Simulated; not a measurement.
Entries from a set of simulations; values are calculated unless marked as measured.

### Ti2NF2 MXene monolayer in a perpendicular field

The cell holds 5 atoms: 2 F, 2 Ti and 1 N. Cell: a = 3.026 Å, b = 3.026 Å, c = 22.668 Å, α = 90.0°, β = 90.0°, γ = 120.0°. Vacuum lies along c.

* method: plane-wave DFT, PBE-D3(BJ), built-in PAW (and 3 further levels or steps)
* program: unnamed code
* settings of one run: cutoff 420 eV, 18×18×1 k-mesh, smearing width 0.02585 eV, 1 layers, stack Ti2NF2 MXene monolayer
* cost: 11 runs, 97 s in all on 4 threads of Intel Xeon 6975P-C (Granite Rapids), shared host (the runs of this entry)
* notes: The program’s warnings: xc potential rough in thin density. There is no gap over 0.03 eV, with or without the field. The first relaxation ran with spin and lost its moment, and the later runs have none; other magnetic states were not tried. The MXene’s terminations sit over the metal atoms of its far layer; the site over carbon or nitrogen, which some compounds prefer, was not run.
* gap without field: none
* work function, upper face: 4.42 eV
* equivalent conductor thickness, atoms held: 4.93 Å
* equivalent conductor thickness, atoms relaxed: 5.46 Å

The induced dipole equals that of a perfect conductor 4.93 Å thick, while the outer atoms lie 4.67 Å apart. Letting the atoms follow the field adds 0.53 Å to the equivalent conductor thickness: the ionic part of the response.

[Hosts, paths, dates, database ids (printed as entryN), source tags and the programs' standing remarks are cut or masked in the printed files.]

[Maps of the electrostatic potential energy from the program leave out the sawtooth potential of an applied field or a dipole correction, so their vacuum need not be flat; planar profiles and work functions include it.]
